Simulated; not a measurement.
# Photoemission of amorphous HfO2, part 5 of 7

Wanted: XPS lines and valence band of amorphous HfO2, from a random start taken through short hot and cool dynamics. Spin–orbit coupling is left out of the bands throughout.

DFT, LDA, plane-wave PAW, scalar-relativistic; PAW set soft_1.

So far, gap on the k-mesh (eV): step 3 (dynamics at 3500 K) 1.32.

### 6. Relaxing the atoms

The quenched cell is relaxed to a local minimum.

File input.yaml:

```yaml
crystal:
  lattice:
    - [7.9334639044, 0.0, 0.0]
    - [0.0, 7.9334639044, 0.0]
    - [0.0, 0.0, 7.9334639044]
  atoms:
    - { symbol: Hf, position: [0.7033086273, 0.7786378435, 0.7745448189] }
    - { symbol: Hf, position: [-0.0592669156, 0.0777899703, 0.4620439897] }
    - { symbol: Hf, position: [0.1549699888, 0.8165706095, 0.7583536789] }
    - { symbol: Hf, position: [0.8766594707, 1.0849679692, 0.0441929517] }
    - { symbol: Hf, position: [0.688068113, 0.4604356464, 0.4000728639] }
    - { symbol: Hf, position: [0.191082293, 0.3874179457, 0.7672354313] }
    - { symbol: Hf, position: [0.4418653651, 0.7801000694, 0.1024113025] }
    - { symbol: Hf, position: [0.4261140793, 0.0927083313, 0.5010813944] }
    - { symbol: Hf, position: [0.5826319719, 0.4211837659, 0.845768125] }
    - { symbol: Hf, position: [0.9616154153, 0.6887124761, 1.0995528428] }
    - { symbol: Hf, position: [0.2694581329, 0.157469233, 0.0996192701] }
    - { symbol: Hf, position: [0.157477727, 0.4656963896, 0.3800158871] }
    - { symbol: O, position: [0.2734988091, 0.9442833147, 0.9514067027] }
    - { symbol: O, position: [-0.2454129016, 0.5894671135, 0.9734171296] }
    - { symbol: O, position: [0.2010761462, 0.6465020718, 0.2040336885] }
    - { symbol: O, position: [0.0480437184, 0.2955750566, 0.5646590192] }
    - { symbol: O, position: [-0.3042894802, 0.238306515, 0.9926659203] }
    - { symbol: O, position: [0.5457411727, -0.0818624425, 0.6391778825] }
    - { symbol: O, position: [0.3965916802, 0.9918621901, 0.2504154485] }
    - { symbol: O, position: [0.7112090095, 0.2105297365, 0.4490502185] }
    - { symbol: O, position: [0.9018384071, 0.5250980176, 0.2970419721] }
    - { symbol: O, position: [0.4337360117, 0.3051957591, 0.6594801181] }
    - { symbol: O, position: [0.3490690073, 0.2951341997, 0.340560186] }
    - { symbol: O, position: [0.077462359, 0.2116443135, -0.0758162932] }
    - { symbol: O, position: [0.0852187722, 0.5867137288, 0.8831561466] }
    - { symbol: O, position: [0.0433247964, 1.1811809233, 0.2367684615] }
    - { symbol: O, position: [0.2038259383, -0.0127297113, 0.5696336525] }
    - { symbol: O, position: [0.6426765451, 0.8956768579, 1.0009966271] }
    - { symbol: O, position: [0.4511954185, 0.6466911981, -0.1309064875] }
    - { symbol: O, position: [-0.1040909094, -0.0840839661, 0.2531539135] }
    - { symbol: O, position: [-0.0849767023, -0.1117252489, 0.6380541339] }
    - { symbol: O, position: [0.5439377345, 0.6047429828, 0.2497649887] }
    - { symbol: O, position: [0.3555272701, 0.3545151655, -0.0345719378] }
    - { symbol: O, position: [0.1978155918, 0.5967263141, 0.5868084617] }
    - { symbol: O, position: [-0.0542277801, 0.8675452442, 0.9293710927] }
    - { symbol: O, position: [0.69543145, 0.5575447031, 0.6293889824] }
kpoints:
  mp_grid: { grid: [2, 2, 2] }
scf:
  occupations: { method: fermi_dirac, width: 0.03 }
  n_extra_bands: 26
hamiltonian:
  xc: lda
  pseudopotentials: { kind: paw, paw: { folder: soft_1 }, xc_functional: pbe }
output:
  forces: true
relax:
  f_tol: 0.05
  max_steps: 60
```

The run is started by

```
dft run input.yaml --threads 8 --pin off --max-ram 23552MiB --backend cpu --events-out ev --progress --plain --runs-dir out
```

Numbers of over 12 decimals in the logs are rounded to 6 here.

The log of the run:

```text
[...]
Crystal: 36 atoms, lattice volume = 499.331 Å³
Basis set: ecut = 420 eV, 9771 PW (Γ)
Bands: 254, of which v1, the nominal top of the filled ones, is band 228 counted from 1 (227 counted from 0)
Symmetry: 1 space group operations
[...]
k-points: 8
[...]
SCF iter   1: F=—  HF=-199126.923093 eV  |F-HF|=—  |Δ(HF+E_count)|=         —  Δρ=9.07e-2  dr2=3.87e1  ethr=3.10e-3  ⟨swp⟩=6.0  Hψ=6536  notcnv=0  defer=45
[...]
SCF iter  10: F=-199113.998360 eV  HF=-199113.998381 eV  |F-HF|=2.19e-5  |Δ(HF+E_count)|=   2.16e-5  Δρ=7.57e-5  dr2=2.43e-5  ethr=1.37e-8  ⟨swp⟩=4.9  Hψ=7845  notcnv=0
SCF 1 converged in 10 iterations: F = -199113.998360 eV  dr2 = 2.43e-5
[...]
relax step   1: F+E_penalty+E_count = -199113.99835955 eV  Δ(F+E_penalty+E_count) = +0.000e0 eV  max|allowed force component| = 1.985e0 eV/Å  Δτ_max = 0.0000 Å  (10 SCF iters, dr2 threshold 6.25e-5 eV, accepted)
[...]
SCF iter   7: F=-199114.972449 eV  HF=-199114.972458 eV  |F-HF|=8.62e-6  |Δ(HF+E_count)|=   3.89e-5  Δρ=6.05e-5  dr2=2.55e-5  ethr=2.19e-8  ⟨swp⟩=4.4  Hψ=8951  notcnv=0
SCF 2 converged in 7 iterations: F = -199114.972449 eV  dr2 = 2.55e-5
relax step   2: F+E_penalty+E_count = -199114.97244904 eV  Δ(F+E_penalty+E_count) = -9.741e-1 eV  max|allowed force component| = 9.694e-1 eV/Å  Δτ_max = 0.1972 Å  (7 SCF iters, dr2 threshold 1.00e-4 eV, accepted)
SCF iter   1: F=—  HF=-199115.674364 eV  |F-HF|=—  |Δ(HF+E_count)|=         —  Δρ=1.55e-2  dr2=6.43e-1  ethr=1.90e-3  ⟨swp⟩=4.0  Hψ=4590  notcnv=0  defer=159
[...]
SCF iter   7: F=-199115.471061 eV  HF=-199115.471063 eV  |F-HF|=2.02e-6  |Δ(HF+E_count)|=   3.17e-5  Δρ=3.68e-5  dr2=1.09e-5  ethr=1.29e-8  ⟨swp⟩=3.2  Hψ=8836  notcnv=0
SCF 3 converged in 7 iterations: F = -199115.471061 eV  dr2 = 1.09e-5
relax step   3: F+E_penalty+E_count = -199115.47106112 eV  Δ(F+E_penalty+E_count) = -4.986e-1 eV  max|allowed force component| = 2.328e-1 eV/Å  Δτ_max = 0.1557 Å  (7 SCF iters, dr2 threshold 5.87e-5 eV, accepted)
[...]
relax step   4: F+E_penalty+E_count = -199115.49304091 eV  Δ(F+E_penalty+E_count) = -2.198e-2 eV  max|allowed force component| = 9.806e-2 eV/Å  Δτ_max = 0.0583 Å  (7 SCF iters, dr2 threshold 3.39e-6 eV, accepted)
SCF iter   1: F=—  HF=-199115.494637 eV  |F-HF|=—  |Δ(HF+E_count)|=         —  Δρ=1.02e-3  dr2=2.96e-3  ethr=6.80e-6  ⟨swp⟩=2.4  Hψ=4058  notcnv=0  defer=159
[...]
SCF iter   7: F=-199115.494624 eV  HF=-199115.494624 eV  |F-HF|=1.46e-9  |Δ(HF+E_count)|=   5.19e-7  Δρ=2.88e-6  dr2=5.54e-8  ethr=2.19e-11  ⟨swp⟩=4.2  Hψ=10736  notcnv=0
SCF 5 converged in 7 iterations: F = -199115.494624 eV  dr2 = 5.54e-8
relax step   5: F+E_penalty+E_count = -199115.49462417 eV  Δ(F+E_penalty+E_count) = -1.583e-3 eV  max|allowed force component| = 2.598e-2 eV/Å  Δτ_max = 0.0173 Å  (7 SCF iters, accepted)
SCF converged after 7 iterations
Free energy (F): -199115.494624 eV
[...]
Internal energy: -199115.494624 eV  (E = F + TS)
E sigma→0 (E₀):  -199115.494624 eV
Fermi energy:    11.367859 eV
[...]
--- Forces (eV/Å), atoms counted from 1 ---
  atom   1  Hf    -0.00021217    -0.01596372     0.01225289
  atom   2  Hf    -0.00623040     0.01453390    -0.00449706
  atom   3  Hf    -0.00318219    -0.01720438     0.00384013
  atom   4  Hf     0.00553713     0.01234562    -0.00850136
  atom   5  Hf     0.01052780     0.00976868    -0.00411060
  atom   6  Hf    -0.00586493     0.00785992    -0.00632122
  atom   7  Hf    -0.00487004    -0.02409696     0.00835949
  atom   8  Hf     0.00554660     0.02598710    -0.00643559
  atom   9  Hf     0.00150990     0.00443407     0.00020157
  atom  10  Hf     0.01127552    -0.01607038     0.02119664
  atom  11  Hf     0.00158206     0.01225128    -0.00264880
  atom  12  Hf     0.00614930     0.01870599    -0.00048027
  atom  13  O      0.00174198     0.00186721    -0.00424176
  atom  14  O     -0.00866267     0.00490078    -0.00941992
  atom  15  O      0.00152982    -0.00242464    -0.00761078
  atom  16  O     -0.00308238    -0.00927646     0.00008903
  atom  17  O      0.00274105     0.00188290     0.00262294
  atom  18  O     -0.00461913    -0.00378269    -0.00480670
  atom  19  O      0.00050346    -0.00055407     0.00339519
  atom  20  O      0.00127215    -0.01555561     0.00161568
  atom  21  O     -0.01035059    -0.00810746    -0.00255519
  atom  22  O      0.00117397    -0.00589032    -0.00240256
  atom  23  O      0.00159355    -0.01469649    -0.00384008
  atom  24  O     -0.00547771    -0.00533742     0.01089645
  atom  25  O      0.00150416     0.00909636    -0.00094433
  atom  26  O     -0.00417523    -0.00453108    -0.00181787
  atom  27  O      0.00376927    -0.00069969    -0.00350967
  atom  28  O      0.00209063     0.00342228    -0.00298597
  atom  29  O      0.00294755     0.00300638     0.00177287
  atom  30  O      0.00090549     0.00391820     0.00038701
  atom  31  O     -0.00219681    -0.00304763     0.00169968
  atom  32  O     -0.00127098     0.00525636    -0.00955942
  atom  33  O      0.00213911    -0.00197732     0.00357555
  atom  34  O     -0.00246743     0.00299166     0.00580146
  atom  35  O     -0.00337550     0.00256813    -0.00250519
  atom  36  O      0.00010136     0.00464183     0.01151921
  max |Σ_I F_I| component: 2.22e-4 eV/Å
--- Relaxed structure (5 steps of the walk, 5 accepted, 0 SCFs on fresh bases) ---
  F+E_penalty+E_count = -199115.49462417 eV   max|allowed force component| = 2.598e-2 eV/Å
  atoms:
    - { symbol: Hf, position: [0.700992, 0.791587, 0.784622] }
    - { symbol: Hf, position: [-0.049804, 0.067279, 0.456434] }
    - { symbol: Hf, position: [0.140240, 0.817424, 0.744572] }
    - { symbol: Hf, position: [0.867538, 1.082590, 0.049423] }
    - { symbol: Hf, position: [0.686920, 0.460611, 0.409135] }
    - { symbol: Hf, position: [0.179963, 0.383673, 0.775178] }
    - { symbol: Hf, position: [0.438563, 0.775156, 0.109465] }
    - { symbol: Hf, position: [0.435858, 0.099163, 0.498071] }
    - { symbol: Hf, position: [0.582002, 0.426130, 0.855879] }
    - { symbol: Hf, position: [0.958291, 0.684669, 1.100623] }
    - { symbol: Hf, position: [0.266085, 0.152507, 0.106201] }
    - { symbol: Hf, position: [0.157569, 0.467603, 0.384668] }
    - { symbol: O, position: [0.261820, 0.923628, 0.963525] }
    - { symbol: O, position: [-0.230486, 0.586279, 0.960972] }
    - { symbol: O, position: [0.197122, 0.645063, 0.202717] }
    - { symbol: O, position: [0.047181, 0.298486, 0.561950] }
    - { symbol: O, position: [-0.295190, 0.250224, 0.980249] }
    - { symbol: O, position: [0.558153, -0.062403, 0.638650] }
    - { symbol: O, position: [0.404564, 0.987904, 0.259264] }
    - { symbol: O, position: [0.714463, 0.200998, 0.429452] }
    - { symbol: O, position: [0.907774, 0.521849, 0.306832] }
    - { symbol: O, position: [0.420809, 0.309761, 0.658963] }
    - { symbol: O, position: [0.338416, 0.297926, 0.324616] }
    - { symbol: O, position: [0.065713, 0.201991, -0.082482] }
    - { symbol: O, position: [0.095910, 0.596232, 0.887588] }
    - { symbol: O, position: [0.043104, 1.184763, 0.233947] }
    - { symbol: O, position: [0.204120, -0.00109572, 0.562886] }
    - { symbol: O, position: [0.641991, 0.908447, 1.008839] }
    - { symbol: O, position: [0.469364, 0.658152, -0.121292] }
    - { symbol: O, position: [-0.092712, -0.094860, 0.247161] }
    - { symbol: O, position: [-0.088440, -0.128950, 0.616470] }
    - { symbol: O, position: [0.550046, 0.606291, 0.268077] }
    - { symbol: O, position: [0.358255, 0.340074, -0.032780] }
    - { symbol: O, position: [0.198640, 0.600824, 0.590823] }
    - { symbol: O, position: [-0.062979, 0.875309, 0.912493] }
    - { symbol: O, position: [0.686351, 0.550937, 0.639416] }
```

Elapsed: 42 s, on 8 threads of Arm Neoverse V2, shared host; peak memory 4.2 GiB; 5.4 min of CPU time.

Step by step:

```tsv
step	energy less that of the first step (eV)	largest force component (eV/Å)
1	0.0000	1.9847
2	-0.9741	0.9694
3	-1.4727	0.2328
4	-1.4947	0.0981
5	-1.4963	0.0260
```

The atoms that moved most (Å):

```tsv
atom	dx	dy	dz	length
O31	-0.027	-0.137	-0.171	0.221
O13	-0.093	-0.164	0.096	0.211
O29	0.144	0.091	0.076	0.187
O18	0.098	0.154	-0.004	0.183
O20	0.026	-0.076	-0.155	0.175
O35	-0.069	0.062	-0.134	0.163
Hf3	-0.117	0.007	-0.109	0.160
O14	0.118	-0.025	-0.099	0.156
```

This step gave:

```yaml
free_energy: -199115.4946 eV
fermi_energy: 11.37 eV
gap_by_band_count: 3.395 eV
```

The relaxation ends 42 meV an atom lower, with a largest force component of 0.026 eV/Å.

[end of part 5 of 7]

[Logs are printed without paths, hosts, clocks, repeated set-up lines and the standing remarks that a program may print on its own settings, such as how far it seeks lower states.]

[Hosts, paths, dates, database ids (printed as entryN), source tags and the programs' standing remarks are cut or masked in the printed files.]

[Maps of the electrostatic potential energy from the program leave out the sawtooth potential of an applied field or a dipole correction, so their vacuum need not be flat; work functions include it.]
